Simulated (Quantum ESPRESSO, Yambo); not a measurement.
# Quasiparticle gap of PdS2 (1T monolayer) in Yambo, part 2 of 3

How does a plane-wave GW calculation on PdS2 (1T monolayer) run from the first input to the gap?

Quantum ESPRESSO 7.5 and Yambo 5.3.0; PBE and many-body steps on it, plane waves. Known limits of the many-body steps: not at the basis limit; no spin polarisation; d states lean on the start; no spin-orbit coupling.

So far. Step 2 (Ground state): The gap is indirect, with the least direct gap 0.19 eV higher. Step 3 (Bands along the symmetry lines): The gap is 1.241 eV, as in the run before at this level.

In doubt: a PseudoDojo file used here is known to give poor structures and forces, which bears on pressures, cells, forces and phonons.

### Step 4. Empty states on the mesh, 6×6×1 mesh, 127 bands

Level of this step: DFT, PBE, plane waves, norm-conserving pseudopotentials (Quantum ESPRESSO).

The sums over transitions need many empty states on a uniform mesh; this step solves for them.

File pw.in:

```
&control
  calculation = 'nscf'
  prefix = 'x'
  outdir = 'o'
  pseudo_dir = 'pseudo'
/
&system
  ibrav = 0
  nat = 3
  ntyp = 2
  ecutwfc = 74.0
  nbnd = 127
  force_symmorphic = .true.
/
&electrons
  conv_thr = 1e-9
  electron_maxstep = 80
  diago_full_acc = .true.
  diago_thr_init = 5e-6
/
ATOMIC_SPECIES
  Pd 106.42 Pd.upf
  S 32.06 S.upf
CELL_PARAMETERS angstrom
  3.5501569338 0.0000000000 0.0000000000
  -1.7750784670 3.0745260921 0.0000000000
  0.0000000000 0.0000000000 15.0000000000
ATOMIC_POSITIONS crystal
  Pd 0.0000000000 0.0000000000 0.5000000000
  S 0.3333333333 0.6666666667 0.5829582139
  S 0.6666666667 0.3333333333 0.4170417861
K_POINTS automatic
  6 6 1 0 0 0
```

Run with:

```console
> OMP_NUM_THREADS=1 mpirun -n 4 pw.x -nk 4 -in pw.in > pw.out
```

The log of the run:

```text
[banner, memory and clock lines left out]
Program PWSCF v.7.5 starts

     Atomic positions and unit cell read from directory:
     o/x.save/

     Message from routine setup:
     using ibrav=0 with symmetry is DISCOURAGED, use correct ibrav instead

     G-vector sticks info

     bravais-lattice index     =            0
     lattice parameter (alat)  =       6.7088  a.u.
     unit-cell volume          =    1104.8761 (a.u.)^3
     number of atoms/cell      =            3
     number of atomic types    =            2
     number of electrons       =        30.00
     number of Kohn-Sham states=          127
     kinetic-energy cutoff     =      74.0000  Ry
     charge density cutoff     =     296.0000  Ry
     Exchange-correlation= PBE
                           (   1   4   3   4   0   0   0)

     celldm(1)=   6.708824  celldm(2)=   0.000000  celldm(3)=   0.000000
     celldm(4)=   0.000000  celldm(5)=   0.000000  celldm(6)=   0.000000

     crystal axes: (cart. coord. in units of alat)
               a(1) = (   1.000000   0.000000   0.000000 )
               a(2) = (  -0.500000   0.866025   0.000000 )
               a(3) = (   0.000000   0.000000   4.225165 )

     reciprocal axes: (cart. coord. in units 2 pi/alat)
               b(1) = (  1.000000  0.577350 -0.000000 )
               b(2) = (  0.000000  1.154701  0.000000 )
               b(3) = (  0.000000 -0.000000  0.236677 )
     Pseudo is Norm-conserving + core correction, Zval = 18.0
     Generated using ONCVPSP code by D. R. Hamann
     Using radial grid of 1252 points,  6 beta functions with:
     Pseudo is Norm-conserving + core correction, Zval =  6.0
     Generated using ONCVPSP code by D. R. Hamann
     Using radial grid of 1146 points,  6 beta functions with:
     Pd               18.00   106.42000     Pd( 1.00)
     S                 6.00    32.06000     S ( 1.00)

     12 Sym. Ops., with inversion, found

   Cartesian axes

     site n.     atom                  positions (alat units)
         1        Pd     tau(   1) = (   0.0000000   0.0000000   2.1125827  )
         2        S      tau(   2) = (  -0.0000000   0.5773503   2.4630948  )
         3        S      tau(   3) = (   0.5000000   0.2886751   1.7620705  )

     number of k points=     7
                       cart. coord. in units 2pi/alat
        k(    1) = (   0.0000000   0.0000000   0.0000000), wk =   0.0555556
        k(    2) = (   0.0000000   0.1924501   0.0000000), wk =   0.3333333
        k(    3) = (   0.0000000   0.3849002   0.0000000), wk =   0.3333333
        k(    4) = (   0.0000000  -0.5773503   0.0000000), wk =   0.1666667
        k(    5) = (   0.1666667   0.2886751   0.0000000), wk =   0.3333333
        k(    6) = (   0.1666667   0.4811252   0.0000000), wk =   0.6666667
        k(    7) = (   0.3333333   0.5773503   0.0000000), wk =   0.1111111

     Dense  grid:    95135 G-vectors     FFT dimensions: (  40,  40, 160)

     The potential is recalculated from file :
     o/x.save/charge-density

     Starting wfcs are   17 randomized atomic wfcs +  110 random wfcs

     Band Structure Calculation

     End of band structure calculation

          k = 0.0000 0.0000 0.0000 ( 11843 PWs)   bands (ev):

   -86.1792 -51.9032 -51.9032 -51.8224 -14.6201 -12.8224  -6.2600  -6.2600
    -6.0207  -4.0951  -4.0951  -2.0832  -1.7020  -1.1743  -1.1743   1.3776
     1.3776   4.3987   4.8895   5.3642   5.8085   7.4168   7.9770   7.9770
[...]
[... 4 further rows ...]
[...]
44.8492  44.9413  46.1843  46.3714  46.3714  46.8029  46.8030

          k = 0.0000 0.1925 0.0000 ( 11846 PWs)   bands (ev):

[...]
[... 4 further rows ...]
[...]
43.9139  44.3118  44.3756  44.4934  45.0574  45.1293  45.3000

          k = 0.0000 0.3849 0.0000 ( 11890 PWs)   bands (ev):

[...]
29.1933  29.3617  29.5198  29.6404  30.0245  30.8693  31.1047  31.3517
     [... 4 further rows ...]
    40.1402  40.3259  40.8682  40.9923  41.2379  41.9111  42.2771  42.3805
    42.8245  42.8322  42.9263  43.1697  43.2538  43.7242  44.4197

          k = 0.0000-0.5774 0.0000 ( 11910 PWs)   bands (ev):

     [... further k-points ...]

     highest occupied, lowest unoccupied level (ev):    -1.1743    0.3296

     XML data file, pseudopotentials, collected wavefunctions
```

Wall time 26 s (4 MPI ranks of Arm Neoverse V2, shared host); peak memory 0.8 GiB; 1.8 min of CPU time.

Numbers from this step:

```
gap                                                           : 1.504 eV
k of the valence top                                          : 0, 0, 0
k of the conduction bottom                                    : 0, 0.1667, 0
least direct gap                                              : 1.602 eV
k points computed                                             : 7
lowest point of the top converged band, above the valence top : 44.54 eV
```

On this mesh the gap is 1.504 eV. The earlier step found 1.241 eV, so this mesh misses an edge.

### Step 5. Conversion and set-up

This step: Yambo 5.3.0; conversion and set-up on PBE, plane waves, norm-conserving pseudopotentials.

The states are converted to the many-body program's format and the q mesh is built.

Run with:

```console
> (cd o/x.save; p2y > p2y.log; mv SAVE ../..); yambo > setup.log
```

The log of the run:

```text
 Yambo, version 5.3.0

 [02] CORE Variables Setup
 =========================

  [02.01] Unit cells
  ==================

  Cell kind             :  HCP
  Atoms in the cell     :  Pd  S
  number of Pd atoms    :  1
  number of S  atoms    :  2

  List of atomic masses
  Mass of Pd    :  106.4200
  Mass of S     :  32.06000

  List of atomic coordinates    : [cc]
  Pd1       :   0.00000   0.00000  14.17295  order 1
  S1       : -0.46142E-09   3.8733       16.524      order 2
  S2       :   3.35441   1.93667  11.82142  order 3

  Alat factors          :   6.70882   5.81001  28.34589 [a.u.]
  Direct lattice volume :   1104.88    [a.u.]
  Direct lattice vectors:  A[ 1 ]  A[ 2 ]  A[ 3 ]
   A[ 1 ]:  1.000000  0.000000  0.000000  [iru]
   6.708824  0.000000  0.000000  [cc]
   A[ 2 ]: -0.500000  1.000000  0.000000  [iru]
  -3.354412  5.810012  0.000000  [cc]
   A[ 3 ]:  0.000000  0.000000  1.000000  [iru]
    0.00000   0.00000  28.34589  [cc]

  Recip. lattice volume :  0.224505 [a.u.]
  Recip. lattice vectors:  B[ 1 ]  B[ 2 ]  B[ 3 ]
   B[ 1 ]:  1.000000  0.500000  0.000000  [iku]
   0.936555  0.540720 -0.000000  [cc]
   B[ 2 ]:  0.000000  1.000000  0.000000  [iku]
   0.000000  1.081441  0.000000  [cc]
   B[ 3 ]:  0.000000  0.000000  1.000000  [iku]
   0.000000 -0.000000  0.221661  [cc]

  [02.02] Symmetries
  ==================

  Inversion symmetry    : yes
  Spatial inversion     : yes
  Inversion index       :   7
  K-space Time-reversal : no
  Magnetic symmetries   : no
  Group table correct   : yes
  Symmetries units      :  [cc]

   [S  1]:   1.0000       0.0000       0.0000     -0.20227E-15   1.0000       0.0000       0.0000       0.0000       1.0000
   [S  2]:   1.0000       0.0000       0.0000      0.65050E-10  -1.0000       0.0000       0.0000       0.0000      -1.0000
   [S  3]: -0.500000  0.866025  0.000000 -0.866025 -0.500000  0.000000  0.000000  0.000000  1.000000
[...]
[S 11]:  0.500000  0.866025  0.000000  0.866025 -0.500000  0.000000  0.000000  0.000000  1.000000
   [S 12]:  0.500000 -0.866025  0.000000 -0.866025 -0.500000  0.000000  0.000000  0.000000  1.000000

  [02.03] Reciprocal space
  ========================

  nG shells         :   4434
  nG charge         :   95135
  nG WFs            :  14325
  nC WFs            :  11910
  G-vecs. in first 80 shells:  [ Number ]
     1    3    5    7    9   15   27   29   41
    53   55   67   79   81   93   95  101  113
   125  137  149  151  163  175  181  193  205
[...]
787   811   823   835   837   849   861   885
  ...
  Shell energy in first 80 shells:  [ mHa ]
[...]
4726.86      4736.56      4795.71      4815.10      4977.71      5262.82      5287.38      5291.90      5297.08
    5311.62      5361.08      5399.86      5483.92      5527.54      5655.89      5665.58      5876.66      5876.99
[...]
K/Q-points units:
  rlu = crystal or reduced units; cc = cartesian coordinates; iku = interal k-units

  K [1]          [rlu]:  0.000000  0.000000  0.000000
         WF components:  11843
  K [2]          [rlu]:  0.000000  0.166667  0.000000
         WF components:  11846
  K [3]          [rlu]:  0.000000  0.333333  0.000000
         WF components:  11890
  K [4]          [rlu]:  0.000000 -0.500000  0.000000
         WF components:  11910
  K [5]          [rlu]:  0.166667  0.166667  0.000000
         WF components:  11863
  K [6]          [rlu]:  0.166667  0.333333  0.000000
         WF components:  11880
  K [7]          [rlu]:  0.333333  0.333333  0.000000
         WF components:  11901

  [02.05] Energies & Occupations
  ==============================

  [X] === General ===
  [X] Electronic Temperature                        :  0.000000  0.000000 [eV K]
  [X] Bosonic    Temperature                        :  0.000000  0.000000 [eV K]
  [X] Finite Temperature mode                       : no
  [X] El. density                                   :  0.18323E+24 [cm-3]
  [X] Fermi Level                                   : -1.174310 [eV]

  [X] === Gaps and Widths ===
  [X] Conduction Band Min                           :  1.503931 [eV]
  [X] Valence Band Max                              :  0.000000 [eV]
  [X] Filled Bands                                  :  15
  [X] Empty Bands                                   :   16  127
  [X] Direct Gap                                    :  1.601888 [eV]
  [X] Direct Gap localized at k                     :  2
  [X] Indirect Gap                                  :  1.503931 [eV]
  [X] Indirect Gap between kpts                     :  1  2
  [X] Last valence band width                       :  1.252275 [eV]
  [X] 1st conduction band width                     :  1.047930 [eV]

  E @ K [1]:  [eV]
  -85.00493 -50.72891 -50.72891 -50.64805 -13.44581 -11.64812  -5.08573  -5.08573
[...]
occ @ K [1]
[...]
E @ K [2]:  [eV]
[...]
occ @ K [2]
[...]
E @ K [3]:  [eV]
[...]
occ @ K [3]
[...]
E @ K [4]:  [eV]
[...]
occ @ K [4]
[...]
E @ K [5]:  [eV]
[...]
occ @ K [5]
[...]
E @ K [6]:  [eV]
[...]
occ @ K [6]
[...]
E @ K [7]:  [eV]
[...]
occ @ K [7]
[...]
0.000000  0.000000  0.000000  0.000000  0.000000  0.000000  0.000000  0.000000
   0.000000  0.000000  0.000000  0.000000  0.000000  0.000000  0.000000  0.000000

 [03] Transferred momenta grid and indexing
 ==========================================

 IBZ Q-points                                      :   7
 BZ  Q-points                                      :   36

 K/Q-points units:
 rlu = crystal or reduced units; cc = cartesian coordinates; iku = interal k-units

 Q [1]          [rlu]:  0.000000  0.000000  0.000000
 Q [2]          [rlu]: -0.38927E-16  0.16667       0.0000
 Q [3]          [rlu]: -0.77854E-16  0.33333       0.0000
 Q [4]          [rlu]:  0.11678E-15 -0.50000       0.0000
 Q [5]          [rlu]:  0.166667  0.166667  0.000000
 Q [6]          [rlu]:  0.166667  0.333333  0.000000
 Q [7]          [rlu]:  0.333333  0.333333  0.000000

  [03.01] X indexes
  =================

   [03.01.01] Sigma indexes
   ========================

 [06] Game Over & Game summary
```

[end of part 2 of 3]

[Paths, hosts, dates, memory and timing lines, banners, echoed tables and standing remarks are left out of the program output.]

[Logs are printed without paths, hosts, clocks, repeated set-up lines and the standing remarks that a program may print on its own settings, such as how far it seeks lower states.]

[Runs of the session that timed out or met a known fault of the program may be left out.]

[Hosts, paths, dates, database ids (printed as entryN), source tags and the programs' standing remarks are cut or masked in the printed files.]
